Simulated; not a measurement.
# One crystal, many levels of theory: PtSSe/PtSSe (1T bilayer)

Aim: the gap of PtSSe/PtSSe (1T bilayer) at several levels of theory on one structure, with the time that each takes.

Main program and level: unnamed code; density functionals, hybrids and G0W0, plane waves, PAW.

## 1. Set-up

The cell holds 6 atoms: 2 Pt, 2 S and 2 Se. Its edges and angles: a = 3.594 Å, b = 3.594 Å, c = 38.100 Å, α = 90.0°, β = 90.0°, γ = 120.0°. Regions: layer 1 (PtSSe), 3 atoms (1 Pt, 1 S and 1 Se); layer 2 (PtSSe), 3 atoms (1 Pt, 1 S and 1 Se). Vacuum lies along c.

The structure was relaxed with PBEsol-D3(BJ). At the settings of the band run the largest force is still 0.11 eV/Å. The runs that relaxed it are not among those shown. Spin-orbit coupling is left out unless a step names it. The Coulomb interaction is cut off across the vacuum.

The logs state that the PAW files were generated under PBE.

## 2. PBEsol on the 6×6×1 mesh

Levels along a band path and on the mesh show where this functional puts the band edges.

This step: DFT, PBEsol, plane waves, PAW; PAW set soft_1.

File input.yaml:

```yaml
crystal:
  lattice:
    - [3.5939179393, 0.0, 0.0]
    - [-1.7969589697, 3.1124242346, 0.0]
    - [0.0, 0.0, 38.1]
  atoms:
    - { symbol: Pt, position: [0.0, 0.0, 0.4376916655] }
    - { symbol: S, position: [0.3333333333, 0.6666666667, 0.469094015] }
    - { symbol: Se, position: [0.6666666667, 0.3333333333, 0.4024793066] }
    - { symbol: Pt, position: [0.6666666667, 0.3333333333, 0.5623057712] }
    - { symbol: S, position: [0.0, 0.0, 0.5311928772] }
    - { symbol: Se, position: [0.3333333333, 0.6666666667, 0.5975206934] }
  periodic: [true, true, false]
kpoints:
  mp_grid: { grid: [6, 6, 1] }
  band_path:
    path:
      - [0, 0, 0]
      - [0.5, 0, 0]
      - [0.3333333333333, 0.3333333333333, 0]
      - [0, 0, 0]
    npoints: 10
hamiltonian:
  xc: pbesol
  pseudopotentials: { kind: paw, paw: { folder: soft_1 }, xc_functional: pbe }
scf:
  occupations: { method: fermi_dirac, width: 0.02 }
  n_extra_bands: 6
output:
  eigenvalues: true
  forces: true
  stress: true
  write_density: true
  write_potential: true
  elf: true
  volumetric_format: npy
```

Command:

```bash
dft run input.yaml --threads 8 --pin off --max-ram 17510MiB --backend cpu --events-out ev --progress --plain --runs-dir out
```

Numbers of over 12 decimals in the logs are rounded to 6 here.

What it wrote:

```text
scf.n_extra_bands = 6 over 40 filled bands (N_el = 80.0): the run solves 46 bands
Engine: dft, aarch64-unknown-linux-gnu
Pseudopotentials: kind: paw
Pseudopotential: Pt, paw, valence charge 18, recommended cutoff 420 eV (normal), soft_1/Pt.paw
Pseudopotential: S, paw, valence charge 6, recommended cutoff 420 eV (normal), soft_1/S.paw
Pseudopotential: Se, paw, valence charge 16, recommended cutoff 420 eV (normal), soft_1/Se.paw
Functional definition: PBEsol
  exchange = pbesol_x
  correlation = pbesol_c
Crystal: 6 atoms, lattice volume = 426.179 Å³
Basis set: ecut = 420 eV, 8191 PW (Γ), exchange–correlation on 50×50×512 points (8 copies of the dense FFT grid, shifted against one another)
Bands: 46, of which v1, the nominal top of the filled ones, is band 40 counted from 1 (39 counted from 0)
Symmetry: 6 space group operations
Space group: P3m1 (ITA 156), of the structure as read, at distance tolerance 7.5e-5 Å
k-points: 7 of 36 (time reversal used)
Non-local potential: Pt, projectors of the file, l = 0: 3, l = 1: 2, l = 2: 2, l = 3: 1
Non-local potential: S, projectors of the file, l = 0: 2, l = 1: 2, l = 2: 1
Non-local potential: Se, projectors of the file, l = 0: 2, l = 1: 2, l = 2: 3, l = 3: 1
PAW form: soft (Blöchl's): semilocal exchange-correlation on the pseudo side does not see the compensation charge
PAW frozen core: Pt, regenerated for the run's functional, and the local potential with it (the file was generated under x = pbe(κ = 0.804, μ = 0.219515), c = pbe(β = 0.066725))
PAW frozen core: S, regenerated for the run's functional, and the local potential with it (the file was generated under x = pbe(κ = 0.804, μ = 0.219515), c = pbe(β = 0.066725))
PAW frozen core: Se, regenerated for the run's functional, and the local potential with it (the file was generated under x = pbe(κ = 0.804, μ = 0.219515), c = pbe(β = 0.066725))
PAW one-centre angular grid: Pt, 590 points (default); XC on 64 Gauss nodes
PAW one-centre angular grid: S, 110 points (default); XC on 64 Gauss nodes
PAW one-centre angular grid: Se, 590 points (default); XC on 64 Gauss nodes
Initial density: superposition of atomic densities (neutral atoms: chi_scale 0, normalization atom)
Initial wavefunctions: pseudopotential atomic-orbital guess
Functional: x = pbesol(κ = 0.804, μ = 0.123457), c = pbesol(β = 0.046)
SCF iter   1: F=—  HF=-37393.373631 eV  |F-HF|=—  |Δ(HF+E_count)|=         —  Δρ=4.69e-2  dr2=1.08e1  ethr=3.10e-3  ⟨swp⟩=18.1  Hψ=2242  notcnv=0
preconditioner: auto → Resta (q_TF=auto, 2.064 Å⁻¹)  ε∞=3.0  [insulator: Δε(μ)=1.351 eV  Ē_g=8.474 eV  σ=0.020 eV  W_gap=1.00  n_scr=54 (ndim 8)  ℏωp=11.9 eV  f_vac=0.710  D(μ)=0.00/eV (n_scr^D=0)  ε∞_Penn≈3.0  vacuum switching on, ρ_ref=5.2e-3 e/Å³]
SCF iter   2: F=—  HF=-37391.944722 eV  |F-HF|=—  |Δ(HF+E_count)|=    1.43e0  Δρ=2.27e-2  dr2=3.92e0  ethr=3.10e-3  ⟨swp⟩=4.6  Hψ=1006  notcnv=0  defer=14
SCF iter   3: F=—  HF=-37391.257119 eV  |F-HF|=—  |Δ(HF+E_count)|=   6.88e-1  Δρ=1.00e-2  dr2=3.14e-1  ethr=3.10e-3  ⟨swp⟩=4.4  Hψ=702  notcnv=0  defer=11
SCF iter   4: F=—  HF=-37391.280084 eV  |F-HF|=—  |Δ(HF+E_count)|=   2.30e-2  Δρ=5.49e-3  dr2=9.71e-1  ethr=3.93e-4  ⟨swp⟩=4.9  Hψ=794  notcnv=0  defer=12  recentre
SCF iter   5: F=—  HF=-37391.220425 eV  |F-HF|=—  |Δ(HF+E_count)|=   5.97e-2  Δρ=1.41e-3  dr2=6.55e-2  ethr=3.93e-4  ⟨swp⟩=4.3  Hψ=487  notcnv=0  defer=12
SCF iter   6: F=—  HF=-37391.215525 eV  |F-HF|=—  |Δ(HF+E_count)|=   4.90e-3  Δρ=6.06e-4  dr2=3.08e-3  ethr=8.19e-5  ⟨swp⟩=3.9  Hψ=553  notcnv=0  defer=12
SCF iter   7: F=—  HF=-37391.216441 eV  |F-HF|=—  |Δ(HF+E_count)|=   9.17e-4  Δρ=4.35e-4  dr2=3.18e-3  ethr=3.85e-6  ⟨swp⟩=3.3  Hψ=745  notcnv=0  defer=12
SCF iter   8: F=—  HF=-37391.216177 eV  |F-HF|=—  |Δ(HF+E_count)|=   2.65e-4  Δρ=1.72e-4  dr2=3.56e-4  ethr=3.85e-6  ⟨swp⟩=2.1  Hψ=422  notcnv=0  defer=12
SCF iter   9: F=—  HF=-37391.216169 eV  |F-HF|=—  |Δ(HF+E_count)|=   7.85e-6  Δρ=6.41e-5  dr2=4.59e-5  ethr=4.44e-7  ⟨swp⟩=3.6  Hψ=674  notcnv=0  defer=12
SCF iter  10: F=—  HF=-37391.216439 eV  |F-HF|=—  |Δ(HF+E_count)|=   2.70e-4  Δρ=2.33e-5  dr2=3.01e-6  ethr=5.74e-8  ⟨swp⟩=3.1  Hψ=582  notcnv=0  defer=12
SCF iter  11: F=—  HF=-37391.216440 eV  |F-HF|=—  |Δ(HF+E_count)|=   1.21e-6  Δρ=9.74e-6  dr2=7.37e-7  ethr=3.76e-9  ⟨swp⟩=3.0  Hψ=657  notcnv=0  defer=12
SCF iter  12: F=—  HF=-37391.216440 eV  |F-HF|=—  |Δ(HF+E_count)|=   1.74e-7  Δρ=4.53e-6  dr2=6.67e-7  ethr=9.21e-10  ⟨swp⟩=3.6  Hψ=706  notcnv=0  defer=12
SCF iter  13: F=—  HF=-37391.216440 eV  |F-HF|=—  |Δ(HF+E_count)|=   3.81e-9  Δρ=2.77e-6  dr2=1.97e-7  ethr=8.33e-10  ⟨swp⟩=2.1  Hψ=392  notcnv=0  defer=12
SCF iter  14: F=-37391.216440 eV  HF=-37391.216440 eV  |F-HF|=1.46e-9  |Δ(HF+E_count)|=   3.94e-9  Δρ=9.26e-7  dr2=1.89e-8  ethr=1.25e-10  ⟨swp⟩=27.4  Hψ=3318  notcnv=0
SCF 1 converged in 14 iterations: F = -37391.216440 eV  dr2 = 1.89e-8
[...]
NSCF: frozen V_eff on 31 k-points
WARN: The output density's exchange-correlation potential varies sharply where the density is thin. Do not read a vacuum level from v_tot or v_xc, or from such a field of the output density. On a cell that repeats whose density bears no net charge and no dipole along the vacuum's axis use v_es (v_loc + v_h of the components); under efield.dipole_correction with no amplitude use v_es + v_field, which holds any externa [...]
SCF converged after 14 iterations
Free energy (F): -37391.216440 eV
Harris-Foulkes:  -37391.216440 eV  (|F-HF|=1.46e-9)
Internal energy: -37391.216440 eV  (E = F + TS)
E sigma→0 (E₀):  -37391.216440 eV
Fermi energy:    -4.591880 eV
--- Per-component energies (eV) ---
  E_band       = -2644.809842
  E_kinetic    = 1625.851425
  E_local      = -330838.838401  (includes V_loc(G=0)·N_el)
  E_nonlocal   = -221.986087
  E_hartree    = 164358.715879
  E_xc         = -807.506115
  E_vxc        = -888.096093  (∫ρ·V_xc dr)
  E_paw        = -24049.169651  (= ΣΔE_a)
  E_vpaw       = -1039.164696  (= ΣTr[D̂ρ^β])
  E_aug_tail   = 0.001516  (compensation charges beyond the density's cutoff)
  E_ewald      = 152539.000128
  E_core_change = 2.714865  (= ΣΔE_core)
  E_smearing   = -0.000000  (= −TS)
  E_closure    = -0.000000  (closes the sum)
  Σ components = -37391.216440   (vs F -37391.216440, Δ=0.00e0)
--- Forces (eV/Å), atoms counted from 1 ---
  atom   1  Pt    -0.00000000    -0.00000000    -0.11015405
  atom   2  S     -0.00000000    -0.00000000    -0.03781446
  atom   3  Se     0.00000000     0.00000000    -0.08558655
  atom   4  Pt    -0.00000000    -0.00000000     0.09220694
  atom   5  S     -0.00000000    -0.00000000     0.04359430
  atom   6  Se     0.00000000     0.00000000     0.09776384
  max |Σ_I F_I| component: 1.00e-5 eV/Å
--- 2D stress c σ (N/m, compression-positive) ---
        2.740068      -0.000000       0.000000
        0.000000       2.740068       0.000000
        0.000000       0.000000       0.000000
  P = ½ c Tr σ = 2.7401 N/m
--- Band table (eV; the first three rows and the last of 7) ---
  k-point 0: bands = [... 36 lower, -6.0054, -5.6914, -5.6914, -5.1537, -2.6805, -2.6805, -2.3329, -2.3329, ... 2 higher]
  k-point 1: bands = [... 36 lower, -6.0179, -5.9327, -5.6794, -4.9893, -3.8022, -3.5068, -3.0792, -2.6458, ... 2 higher]
  k-point 2: bands = [... 36 lower, -6.7512, -6.4175, -6.3517, -5.9691, -3.9061, -3.2684, -3.1753, -2.6571, ... 2 higher]
  k-point 6: bands = [... 36 lower, -6.7884, -6.7498, -6.4419, -6.2210, -4.2164, -3.9154, -3.5497, -2.9857, ... 2 higher]
```

Elapsed: 7.8 s, on 8 threads of Arm Neoverse V1, shared host; peak memory 1.4 GiB; 59 s of CPU time.

This step gave:

```yaml
filled_bands: 40
gap: 0.4874 eV
valence_top_at: k = (0.067, 0.067, 0.000)
conduction_bottom_at: k = (0.267, 0.267, 0.000)
least_direct_gap: 1.182 eV
cell_height: 38.1 Å
thickness_between_outer_atoms: 7.431 Å
ionisation_potential_top_face: 4.831 eV
electron_affinity_top_face: 4.343 eV
```

Over mesh and path the gap is 0.487 eV, from k = (0.067, 0.067, 0.000) to k = (0.267, 0.267, 0.000). The least direct gap found is 1.182 eV, at k = (0.100, 0.100, 0.000). On the 6×6×1 mesh alone the same run gives 0.773 eV, so that mesh misses an edge of PBEsol: 0.773 − 0.487 = +0.286 eV. The program's warnings for this run: xc potential rough in thin density.

## 3. PBEsol+SOC on the 6×6×1 mesh

This run has two-component orbitals with spin-orbit coupling.

This step: DFT, PBEsol with spin-orbit coupling, plane waves, PAW; PAW set soft_1.

input.yaml, as its differences from that of step 2:

```diff
@@ -17,13 +17,18 @@
     path:
-      - [0, 0, 0]
-      - [0.5, 0, 0]
-      - [0.3333333333333, 0.3333333333333, 0]
-      - [0, 0, 0]
-    npoints: 10
+      - [0.0, 0.0, 0.0]
+      - [0.5, 0.0, 0.0]
+      - [0.3333333333, 0.3333333333, 0.0]
+      - [0.0666666667, 0.0666666667, 0.0]
+      - [0.2666666667, 0.2666666667, 0.0]
+      - [0.1, 0.1, 0.0]
+    npoints: 1
 hamiltonian:
   xc: pbesol
-  pseudopotentials: { kind: paw, paw: { folder: soft_1 }, xc_functional: pbe }
+  pseudopotentials: { kind: paw_fr, paw: { folder: soft_1 }, xc_functional: pbe }
 scf:
   occupations: { method: fermi_dirac, width: 0.02 }
-  n_extra_bands: 6
+  n_extra_bands: 12
+magnetization:
+  noncollinear: true
+  spin_orbit: true
 output:
@@ -32,5 +37 @@
   stress: true
-  write_density: true
-  write_potential: true
-  elf: true
-  volumetric_format: npy
```

What it wrote:

```text
[...]
non-collinear run that drives no moment, with spin-orbit: no starting moment large enough to seed its density (crystal.atoms[].spin), no starting occupations that ask for one, no magnetisation constraint and no magnetic field, so the semilocal B_xc is pinned to zero
Crystal: 6 atoms, lattice volume = 426.179 Å³
Basis set: ecut = 420 eV, 8191 PW (Γ), exchange–correlation on 50×50×512 points (8 copies of the dense FFT grid, shifted against one another)
Bands: 92, of which v1, the nominal top of the filled ones, is band 80 counted from 1 (79 counted from 0)
Symmetry: 6 space group operations + 6 with time reversal
[...]
k-points: 7 of 36 (time reversal used)
Projection manifold: j_resolved (fully-relativistic pseudo-atomic orbitals)
[...]
atom   2  S     -0.00000000    -0.00000000    -0.03542935
  atom   3  Se     0.00000000     0.00000000    -0.10245886
  atom   4  Pt    -0.00000000    -0.00000000     0.09325775
  atom   5  S     -0.00000000    -0.00000000     0.04371792
  atom   6  Se     0.00000000     0.00000000     0.11384698
  max |Σ_I F_I| component: 2.21e-5 eV/Å
--- 2D stress c σ (N/m, compression-positive) ---
        2.766946      -0.000000       0.000000
       -0.000000       2.766946       0.000000
        0.000000       0.000000       0.000000
  P = ½ c Tr σ = 2.7669 N/m
--- Band table (eV; the first three rows and the last of 7) ---
  k-point 0: bands = [... 76 lower, -5.5405, -5.5405, -5.1430, -5.1430, -2.7355, -2.7355, -2.6219, -2.6219, ... 8 higher]
  k-point 1: bands = [... 76 lower, -5.6402, -5.6222, -4.9751, -4.9598, -3.8385, -3.7588, -3.5459, -3.4763, ... 8 higher]
  k-point 2: bands = [... 76 lower, -6.2610, -6.2264, -5.8953, -5.8707, -3.8887, -3.8709, -3.2750, -3.2701, ... 8 higher]
  k-point 6: bands = [... 76 lower, -6.4654, -6.4162, -6.1723, -6.1415, -4.2097, -4.1767, -3.9024, -3.8948, ... 8 higher]
[key lines of the parts left out:]
SCF converged after 13 iterations
Magnetization: |M| = 0.0000 μB,  M = (+0.0000, +0.0000, +0.0000) μB
Free energy (F): -37459.541621 eV
Fermi energy:    -4.571710 eV
```

Elapsed: 33 s, on 8 threads; peak memory 3.9 GiB; 4.3 min of CPU time.

Numbers from this step:

| Item | Value |
| --- | --- |
| gap | 0.4521 eV |
| valence top at | k = (0.067, 0.067, 0.000) |
| conduction bottom at | k = (0.267, 0.267, 0.000) |
| least direct gap | 1.014 eV |
| cell height | 38.1 Å |
| thickness between outer atoms | 7.431 Å |
| ionisation potential (top face) | 4.797 eV |
| electron affinity (top face) | 4.345 eV |

Over mesh and listed points the gap is 0.452 eV, from k = (0.067, 0.067, 0.000) to k = (0.267, 0.267, 0.000). The least direct gap found is 1.014 eV, at k = (0.100, 0.100, 0.000). On the 6×6×1 mesh alone the same run gives 0.750 eV, so that mesh misses an edge of PBEsol+SOC: 0.750 − 0.452 = +0.298 eV. PBEsol+SOC against PBEsol: 0.452 − 0.487 = −0.035 eV, with the same mesh, set of files (read in its fully relativistic form for the spin-orbit run) and cutoff, and both edges at the same k points. The spin-orbit run sees mesh and listed points alone, so its gap is an upper bound: the coupling can move an edge off these points, the more so as this crystal has no centre of inversion, and the change over the zone, its sign included where it is small, is not known.

## 4. HSE06 on the 6×6×1 mesh

HSE06 mixes in a quarter of exact exchange at short range.

This step: DFT, HSE06, plane waves, PAW; PAW set soft_1.

input.yaml, as its differences from that of step 3:

```diff
@@ -25,13 +25,8 @@
 hamiltonian:
-  xc: pbesol
-  pseudopotentials: { kind: paw_fr, paw: { folder: soft_1 }, xc_functional: pbe }
+  xc: hse06
+  pseudopotentials: { kind: paw, paw: { folder: soft_1 } }
 scf:
-  occupations: { method: fermi_dirac, width: 0.02 }
-  n_extra_bands: 12
-magnetization:
-  noncollinear: true
-  spin_orbit: true
+  occupations: { method: fixed }
+  n_extra_bands: 6
 output:
   eigenvalues: true
-  forces: true
-  stress: true
```

What it wrote:

```text
[...]
davidson cushion auto → on  (no smearing: the cushion is to keep the highest requested band from converging to the state above it; pin scf.eigensolver.cushion to override)
Crystal: 6 atoms, lattice volume = 426.179 Å³
Basis set: ecut = 420 eV, 8191 PW (Γ)
Bands: 46, of which v1, the nominal top of the filled ones, is band 40 counted from 1 (39 counted from 0)
Symmetry: 6 space group operations
[...]
k-points: 7 of 36 (time reversal used)
[...]
k-point 0: bands = [... 36 lower, -6.4589, -6.1129, -6.1129, -5.5151, -2.4141, -2.4141, -2.0187, -2.0187, ... 2 higher]
  k-point 1: bands = [... 36 lower, -6.5739, -6.5462, -6.1927, -5.4057, -3.6001, -3.2772, -2.8021, -2.3187, ... 2 higher]
  k-point 2: bands = [... 36 lower, -7.4712, -7.0835, -6.9893, -6.5536, -3.6610, -2.9873, -2.8885, -2.3068, ... 2 higher]
  k-point 6: bands = [... 36 lower, -7.7432, -7.6630, -7.2923, -7.0456, -3.9702, -3.6350, -3.2345, -2.6256, ... 2 higher]
  the weakly bound empty levels are not read free of the cell's end (exact_exchange)
[key lines of the parts left out:]
Free energy (F): -37802.071067 eV
Fermi energy:    -5.405659 eV
```

Elapsed: 2.3 min, on 8 threads; peak memory 7.3 GiB.

Numbers from this step:

```yaml
gap: 1.122 eV
valence_top_at: k = (0.067, 0.067, 0.000)
conduction_bottom_at: k = (0.267, 0.267, 0.000)
least_direct_gap: 1.806 eV
ionisation_potential_top_face: 5.258 eV
electron_affinity_top_face: 4.136 eV
exact_exchange_fraction: 0.25
```

Over mesh and listed points the gap is 1.122 eV, from k = (0.067, 0.067, 0.000) to k = (0.267, 0.267, 0.000). The least direct gap found is 1.806 eV, at k = (0.000, 0.167, 0.000). On the 6×6×1 mesh alone the same run gives 1.435 eV, so that mesh misses an edge of HSE06: 1.435 − 1.122 = +0.313 eV. HSE06 against PBEsol: 1.122 − 0.487 = +0.635 eV, with the same mesh, files and cutoff, and both edges at the same k points. The program's warnings for this run: metallic iterate.

## 5. G0W0@PBEsol, 6×6×1 mesh, 628 empty bands, screening to 75 eV, PAW set soft_1 files

G0W0 replaces the xc potential by a self-energy built once from the orbitals of the start. Levels are corrected in the window of bands that the input names, at points of the mesh.

This step: G0W0 on PBEsol, plane waves, PAW; PAW set soft_1.

File input.yaml:

```yaml
crystal:
  lattice:
    - [3.5939179393, 0.0, 0.0]
    - [-1.7969589697, 3.1124242346, 0.0]
    - [0.0, 0.0, 38.1]
  atoms:
    - { symbol: Pt, position: [0.0, 0.0, 0.4376916655] }
    - { symbol: S, position: [0.3333333333, 0.6666666667, 0.469094015] }
    - { symbol: Se, position: [0.6666666667, 0.3333333333, 0.4024793066] }
    - { symbol: Pt, position: [0.6666666667, 0.3333333333, 0.5623057712] }
    - { symbol: S, position: [0.0, 0.0, 0.5311928772] }
    - { symbol: Se, position: [0.3333333333, 0.6666666667, 0.5975206934] }
  periodic: [true, true, false]
kpoints:
  mp_grid: { grid: [6, 6, 1] }
hamiltonian:
  xc: pbesol
  pseudopotentials: { kind: paw, paw: { folder: soft_1 }, xc_functional: pbe }
scf:
  occupations: { method: fixed }
  convergence: { dr2_threshold: 1.0e-10 }
gw:
  n_empty_bands: 628
  ecut_chi: 75.0
  qp_bands: [v2, c2]
  qp_kpoints: band_edges
  screening: { model: contour_deformation }
```

What it wrote:

```text
[...]
Crystal: 6 atoms, lattice volume = 426.179 Å³
Basis set: ecut = 420 eV, 8191 PW (Γ)
Bands: 48, of which v1, the nominal top of the filled ones, is band 40 counted from 1 (39 counted from 0)
Symmetry: 6 space group operations
[...]
k-points: 7 of 36 (time reversal used)
[...]
1    42     -3.5066   -16.3259    -2.7737   -19.5970  0.7187    -2.9970    -3.0092  root
[...]
6    39     -6.4417   -24.6474     3.2357   -21.2450  0.7003    -6.6098    -6.6084  root
     6    40     -6.2208   -24.8843     3.2406   -21.4937  0.7000    -6.3717    -6.3708  root
     6    41     -4.2162   -16.5226    -2.9419   -19.9909  0.7221    -3.6776    -3.6898  root
     6    42     -3.9152   -16.0150    -3.0415   -19.5762  0.7183    -3.3833    -3.3956  root
[key lines of the parts left out:]
SCF converged after 17 iterations
Free energy (F): -37391.216405 eV
Fermi energy:    -4.989135 eV
```

The job ended after 10 min (8 threads; peak memory 14 GiB).

Numbers from this step:

```yaml
bands_summed: 668
plane_waves_in_the_screening_matrix: 671
g0w0_gap_over_the_corrected_points: 1.368 eV
k_of_the_valence_top: 0, 0.1667, 0
k_of_the_conduction_bottom: 0.3333, 0.3333, 0
starting_gap_on_the_mesh: 0.7729 eV
z_at_the_valence_top: 0.7202
z_at_the_conduction_bottom: 0.7221
least_direct_g0w0_gap_over_the_corrected_points: 1.732 eV
```

Over 6 of 7 irreducible mesh points the G0W0 gap is 1.368 eV, from k = (0.000, 0.167, 0.000) to k = (0.333, 0.333, 0.000). The PBEsol gap of this run on the mesh is 0.773 eV. The two states that bound the G0W0 gap lie that far apart at the start, so the correction of the gap is 1.368 − 0.773 = +0.595 eV.

(Part 1 of 2 ends here.)

[Paths, hosts, dates, memory and timing lines, banners, echoed tables and standing remarks are left out of the program output.]

[Logs are printed without paths, hosts, clocks, repeated set-up lines and the standing remarks that a program may print on its own settings, such as how far it seeks lower states.]

[Runs of the session that timed out or met a known fault of the program may be left out.]

[Cells called generated may have been cut or substituted from an entry of the Crystallography Open Database or the Materials Project.]

[Hosts, paths, dates, database ids (printed as entryN), source tags and the programs' standing remarks are cut or masked in the printed files.]
